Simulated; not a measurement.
# SnSe2/SnSe2 (1T multilayer): the gap up the ladder of methods

What gap does each level of theory give for SnSe2/SnSe2 (1T multilayer), and in what time?

Method: density functionals, hybrids and G0W0, plane waves, PAW.

Report form: the programs' logs are mostly left out.

In doubt: masses and optical values from hybrid runs of this build are listed as unsure, which bears on the screening that GW takes from such a start.

### 1. Set-up

The cell holds 6 atoms: 2 Sn and 4 Se. Cell: a = 3.839 Å, b = 3.839 Å, c = 41.500 Å, α = 90.0°, β = 90.0°, γ = 120.0°. It derives from Se2Sn1. Regions: layer 1 (SnSe2), 3 atoms (1 Sn and 2 Se); layer 2 (SnSe2), 3 atoms (1 Sn and 2 Se). Vacuum lies along c.

The structure was relaxed with PBE-D3(BJ). In the band run's own cell and settings the largest force is 0.10 eV/Å. The runs that relaxed it are not among those shown. The Coulomb interaction is cut off across the vacuum.

The logs state that the PAW files were generated under PBE.

### 2. PBE on the 6×6×1 mesh

Levels along a band path and on the mesh show where this functional puts the band edges.

This step: DFT, PBE, plane waves, PAW; PAW set soft_1.

File input.yaml:

```yaml
crystal:
  lattice:
    - [3.8393244952, 0.0, 0.0]
    - [-1.9196622476, 3.3249525462, 0.0]
    - [0.0, 0.0, 41.5]
  atoms:
    - { symbol: Sn, position: [0.0, 0.0, 0.4280748414] }
    - { symbol: Se, position: [0.3333333333, 0.6666666667, 0.4664791567] }
    - { symbol: Se, position: [0.6666666667, 0.3333333333, 0.3896829254] }
    - { symbol: Sn, position: [0.0, 0.0, 0.5719251586] }
    - { symbol: Se, position: [0.3333333333, 0.6666666667, 0.6103170746] }
    - { symbol: Se, position: [0.6666666667, 0.3333333333, 0.5335208433] }
  periodic: [true, true, false]
kpoints:
  mp_grid: { grid: [6, 6, 1] }
  band_path:
    path:
      - [0, 0, 0]
      - [0.5, 0, 0]
      - [0.3333333333333, 0.3333333333333, 0]
      - [0, 0, 0]
    npoints: 10
hamiltonian:
  xc: pbe
  pseudopotentials: { kind: paw, paw: { folder: soft_1 } }
scf:
  occupations: { method: fermi_dirac, width: 0.02 }
  n_extra_bands: 6
output:
  eigenvalues: true
  forces: true
  stress: true
  write_density: true
  write_potential: true
  elf: true
  volumetric_format: npy
```

Started as:

```sh
> dft run input.yaml --threads 3 --pin off --max-ram 92160MiB --backend cuda --events-out ev --progress --plain --runs-dir out --devices 1 --max-vram 13GiB
```

Elapsed: 12 s, on 1 × NVIDIA H100 80GB HBM3 (shared by 6 runs) with 3 threads of AMD EPYC 7R13 (Zen 3), shared host; peak memory 1.1 GiB; 11 s of CPU time.

This step gave:

```yaml
filled_bands: 46
gap: 0.6642 eV
valence_top_at: k = (0.150, 0.000, 0.000)
conduction_bottom_at: M
least_direct_gap: 0.9350 eV
cell_height: 41.5 Å
thickness_between_outer_atoms: 9.156 Å
ionisation_potential_top_face: 5.940 eV
electron_affinity_top_face: 5.276 eV
```

Over mesh and path the gap is 0.664 eV, from k = (0.150, 0.000, 0.000) to k = (0.500, 0.000, 0.000). The least direct gap found is 0.935 eV, at k = (0.500, 0.000, 0.000).

### 3. PBE+SOC on the 6×6×1 mesh

This run has two-component orbitals with spin-orbit coupling.

This step: DFT, PBE with spin-orbit coupling, plane waves, PAW; PAW set soft_1.

Changes to input.yaml since step 2:

```diff
@@ -17,13 +17,16 @@
     path:
-      - [0, 0, 0]
-      - [0.5, 0, 0]
-      - [0.3333333333333, 0.3333333333333, 0]
-      - [0, 0, 0]
-    npoints: 10
+      - [0.0, 0.0, 0.0]
+      - [0.5, 0.0, 0.0]
+      - [0.3333333333, 0.3333333333, 0.0]
+      - [0.15, 0.0, 0.0]
+    npoints: 1
 hamiltonian:
   xc: pbe
-  pseudopotentials: { kind: paw, paw: { folder: soft_1 } }
+  pseudopotentials: { kind: paw_fr, paw: { folder: soft_1 } }
 scf:
   occupations: { method: fermi_dirac, width: 0.02 }
-  n_extra_bands: 6
+  n_extra_bands: 12
+magnetization:
+  noncollinear: true
+  spin_orbit: true
 output:
@@ -32,5 +35 @@
   stress: true
-  write_density: true
-  write_potential: true
-  elf: true
-  volumetric_format: npy
```

The job ended after 10 s (1 × NVIDIA H100 80GB HBM3 (shared by 6 runs) with 3 threads; peak memory 1.3 GiB; 13 s of CPU time).

This step gave:

```
gap                             : 0.6474 eV
valence top at                  : k = (0.150, 0.000, 0.000)
conduction bottom at            : M
least direct gap                : 0.9423 eV
cell height                     : 41.5 Å
thickness between outer atoms   : 9.156 Å
ionisation potential (top face) : 5.905 eV
electron affinity (top face)    : 5.257 eV
```

Over mesh and listed points the gap is 0.647 eV, from k = (0.150, 0.000, 0.000) to k = (0.500, 0.000, 0.000). The least direct gap found is 0.942 eV, at k = (0.500, 0.000, 0.000). PBE+SOC against PBE: 0.647 − 0.664 = −0.017 eV, with the same mesh, set of files (read in its fully relativistic form for the spin-orbit run) and cutoff, and both edges at the same k points. The spin-orbit run sees mesh and listed points alone, so its gap is an upper bound: the coupling can move an edge off these points, and the change over the zone, its sign included where it is small, is not known.

### 4. HSE06 on the 6×6×1 mesh

HSE06 mixes in a quarter of exact exchange at short range.

This step: DFT, HSE06, plane waves, PAW; PAW set soft_1.

input.yaml, the sections that differ from step 3:

```yaml
hamiltonian:
  xc: hse06
  pseudopotentials: { kind: paw, paw: { folder: soft_1 } }
scf:
  occupations: { method: fixed }
  n_extra_bands: 6
output:
  eigenvalues: true
  write_density: true
  write_potential: true
  elf: true
  volumetric_format: npy
# crystal, kpoints: as in step 3
# magnetization: removed
```

Run time: 47 s. Hardware: 1 × NVIDIA H100 80GB HBM3 (shared by 6 runs) with 3 threads; peak memory 1.7 GiB.

This step gave:

- gap: 1.290 eV
- valence top at: k = (0.150, 0.000, 0.000)
- conduction bottom at: M
- least direct gap: 1.590 eV
- ionisation potential (top face): 6.474 eV
- electron affinity (top face): 5.184 eV
- exact-exchange fraction: 0.25

Over mesh and listed points the gap is 1.290 eV, from k = (0.150, 0.000, 0.000) to k = (0.500, 0.000, 0.000). The least direct gap found is 1.590 eV, at k = (0.500, 0.000, 0.000). On the 6×6×1 mesh alone the same run gives 1.293 eV, so that mesh misses an edge of HSE06: 1.293 − 1.290 = +0.003 eV. HSE06 against PBE: 1.290 − 0.664 = +0.626 eV, with the same mesh, files and cutoff, and both edges at the same k points. The program's warnings for this run: xc potential rough in thin density.

### 5. G0W0@PBE, 6×6×1 mesh, 704 empty bands, screening to 70 eV, PAW set soft_1 files

G0W0 replaces the xc potential by a self-energy built once from the orbitals of the start. Levels are corrected in the window of bands that the input names, at points of the mesh.

This step: G0W0 on PBE, plane waves, PAW; PAW set soft_1.

Changes to input.yaml since step 4:

```diff
@@ -15,11 +15,4 @@
   mp_grid: { grid: [6, 6, 1] }
-  band_path:
-    path:
-      - [0.0, 0.0, 0.0]
-      - [0.5, 0.0, 0.0]
-      - [0.3333333333, 0.3333333333, 0.0]
-      - [0.15, 0.0, 0.0]
-    npoints: 1
 hamiltonian:
-  xc: hse06
+  xc: pbe
   pseudopotentials: { kind: paw, paw: { folder: soft_1 } }
@@ -27,8 +20,8 @@
   occupations: { method: fixed }
-  n_extra_bands: 6
-output:
-  eigenvalues: true
-  write_density: true
-  write_potential: true
-  elf: true
-  volumetric_format: npy
+  convergence: { dr2_threshold: 1.0e-10 }
+gw:
+  n_empty_bands: 704
+  ecut_chi: 70.0
+  qp_bands: [v2, c2]
+  qp_kpoints: band_edges
+  screening: { model: contour_deformation }
```

Run time: 59 s. Hardware: 1 × NVIDIA H100 80GB HBM3 (shared by 6 runs) with 3 threads; peak memory 2.8 GiB.

Numbers from this step:

* bands summed: 750
* plane waves in the screening matrix: 747
* G0W0 gap over the corrected points: 1.318 eV
* k of the valence top: 0, 0.1667, 0
* k of the conduction bottom: 0, -0.5, 0
* starting gap on the mesh: 0.6673 eV
* Z at the valence top: 0.7139
* Z at the conduction bottom: 0.7398
* least direct G0W0 gap over the corrected points: 1.609 eV

Over all 7 irreducible mesh points the G0W0 gap is 1.318 eV, from k = (0.000, 0.167, 0.000) to k = (0.000, -0.500, 0.000). The PBE gap of this run on the mesh is 0.667 eV. The two states that bound the G0W0 gap lie that far apart at the start, so the correction of the gap is 1.318 − 0.667 = +0.651 eV.

### 6. G0W0@HSE06, 6×6×1 mesh, 327 empty bands, screening to 42 eV, PAW set soft_1 files

This step: G0W0 on HSE06, plane waves, PAW; PAW set soft_1.

Changes to input.yaml since step 5:

```diff
@@ -16,3 +16,3 @@
 hamiltonian:
-  xc: pbe
+  xc: hse06
   pseudopotentials: { kind: paw, paw: { folder: soft_1 } }
@@ -20,6 +20,5 @@
   occupations: { method: fixed }
-  convergence: { dr2_threshold: 1.0e-10 }
 gw:
-  n_empty_bands: 704
-  ecut_chi: 70.0
+  n_empty_bands: 327
+  ecut_chi: 42
   qp_bands: [v2, c2]
```

Elapsed: 90 s, on 1 × NVIDIA H100 80GB HBM3 (shared by 6 runs) with 3 threads; peak memory 2.6 GiB.

Numbers from this step:

* bands summed: 373
* plane waves in the screening matrix: 307
* G0W0 gap over the corrected points: 1.691 eV
* k of the valence top: 0, 0.1667, 0
* k of the conduction bottom: 0, -0.5, 0
* starting gap on the mesh: 1.293 eV
* Z at the valence top: 0.7628
* Z at the conduction bottom: 0.7852
* least direct G0W0 gap over the corrected points: 2.014 eV

Over 6 of 7 irreducible mesh points the G0W0 gap is 1.691 eV, from k = (0.000, 0.167, 0.000) to k = (0.000, -0.500, 0.000). The HSE06 gap of this run on the mesh is 1.293 eV. The two states that bound the G0W0 gap lie that far apart at the start, so the correction of the gap is 1.691 − 1.293 = +0.398 eV. G0W0@HSE06 against G0W0@PBE with 750 bands: 1.691 − 1.318 = +0.373 eV. The runs also differ in empty bands (704 and 327) and screening cutoff (eV) (70.0 and 42), so how much of this comes from the start alone is not known.

### 7. Gap and time by level

Each gap is the least one over the points named; times are wall times on shared hosts, not benchmarks. A G0W0 time includes the run's own self-consistent start. Runs with listed points see these and the mesh alone, so an edge that moves elsewhere is missed. Rows marked * are further runs, not shown as steps, whose inputs differ from the G0W0 step on the same start in the columns given; solver thresholds can differ too. Symmetry makes (0.500, 0.000, 0.000) and (0.000, -0.500, 0.000) one point.

| level | mesh | files, cutoff | bands summed, screening | points | gap (eV) | valence top | conduction bottom | least direct gap (eV) | time |
| --- | --- | --- | --- | --- | --- | --- | --- | --- | --- |
| PBE | 6×6×1 | soft_1 PAW, 420 eV | - | mesh and path | 0.664 | (0.150, 0.000, 0.000) | (0.500, 0.000, 0.000) | 0.935 | 12 s |
| PBE+SOC | 6×6×1 | soft_1 PAW, 420 eV | - | mesh and listed points | 0.647 | (0.150, 0.000, 0.000) | (0.500, 0.000, 0.000) | 0.942 | 10 s |
| HSE06 | 6×6×1 | soft_1 PAW, 420 eV | - | mesh and listed points | 1.290 | (0.150, 0.000, 0.000) | (0.500, 0.000, 0.000) | 1.590 | 47 s |
| G0W0@PBE* | 6×6×1 | soft_1 PAW, 420 eV | 327, 38 eV | all 7 irreducible mesh points | 1.292 | (0.000, 0.167, 0.000) | (0.000, -0.500, 0.000) | 1.602 | 25 s |
| G0W0@PBE | 6×6×1 | soft_1 PAW, 420 eV | 750, 70 eV | all 7 irreducible mesh points | 1.318 | (0.000, 0.167, 0.000) | (0.000, -0.500, 0.000) | 1.609 | 59 s |
| G0W0@HSE06 | 6×6×1 | soft_1 PAW, 420 eV | 373, 42 eV | 6 of 7 irreducible mesh points | 1.691 | (0.000, 0.167, 0.000) | (0.000, -0.500, 0.000) | 2.014 | 90 s |

### 8. Outcome

```
PBE, over mesh and path                                         : 0.664 eV
PBE+SOC, over mesh and listed points                            : 0.647 eV
HSE06, over mesh and listed points                              : 1.290 eV
G0W0@PBE (750 bands, 6×6×1), over all 7 irreducible mesh points : 1.318 eV
G0W0@HSE06, over 6 of 7 irreducible mesh points                 : 1.691 eV
known limits                                                    : finite bands, screening cutoff and k mesh; no spin-orbit coupling in G0W0; screening cutoff under 40 eV in some runs
```

The rows run from 0.647 eV (PBE+SOC) to 1.691 eV (G0W0@HSE06). They differ in bands and screening cutoff of G0W0 and the points over which the gap was sought as well as in level, so only pairs that share these are like for like. PBE+SOC against PBE: 0.647 − 0.664 = −0.017 eV, with the same mesh, set of files (read in its fully relativistic form for the spin-orbit run) and cutoff, and both edges at the same k points. The spin-orbit run sees mesh and listed points alone, so its gap is an upper bound: the coupling can move an edge off these points, and the change over the zone, its sign included where it is small, is not known. HSE06 against PBE: 1.290 − 0.664 = +0.626 eV, with the same mesh, files and cutoff, and both edges at the same k points. G0W0@PBE (750 bands, 6×6×1) moves the gap of its own start on the mesh by 1.318 − 0.667 = +0.651 eV, between the same two levels. Over mesh and path, PBE puts the valence top at k = (0.150, 0.000, 0.000), where no G0W0 correction was computed. The G0W0 gap over the whole zone is therefore not known from this run; at its settings it can only be equal to or under the 1.318 eV found, and no correction is carried over from another point. For the start itself the gap is 0.664 eV over mesh and path and 0.667 eV on the mesh of the G0W0 run. G0W0@HSE06 moves the gap of its own start on the mesh by 1.691 − 1.293 = +0.398 eV, between the same two levels. Over mesh and listed points, HSE06 puts the valence top at k = (0.150, 0.000, 0.000), where no G0W0 correction was computed. The G0W0 gap over the whole zone is therefore not known from this run; at its settings it can only be equal to or under the 1.691 eV found, and no correction is carried over from another point. For the start itself the gap is 1.290 eV over mesh and listed points and 1.293 eV on the mesh of the G0W0 run. What spin-orbit coupling does to the G0W0 levels was not computed, so no sum with the G0W0 gap is formed. For G0W0@PBE: from 327 bands and 38 eV to 750 bands and 70 eV the gap moves by 1.318 − 1.292 = +0.026 eV; bands and screening cutoff rise together, so their parts are not told apart. Two runs can't test a law of convergence, so the limit is not known. The other G0W0 rows are shown at one basis each (373 bands), so their distance from the limit is not known here. The G0W0 runs are scalar-relativistic. No pair of G0W0 runs that differ in the mesh alone is shown (6×6×1 is a supercell whose nearest images lie 23 Å apart), so the error from the mesh is not known here. G0W0 is shown with one set of atomic data (soft_1 PAW), so the error from the files is not known here. A screening cutoff under 40 eV is crude: G0W0@PBE with 327 bands at 38 eV.

[Paths, hosts, dates, memory and timing lines, banners, echoed tables and standing remarks are left out of the program output.]

[Logs are printed without paths, hosts, clocks, repeated set-up lines and the standing remarks that a program may print on its own settings, such as how far it seeks lower states.]

[Runs of the session that timed out or met a known fault of the program may be left out.]

[Cells called generated may have been cut or substituted from an entry of the Crystallography Open Database or the Materials Project.]

[Hosts, paths, dates, database ids (printed as entryN), source tags and the programs' standing remarks are cut or masked in the printed files.]
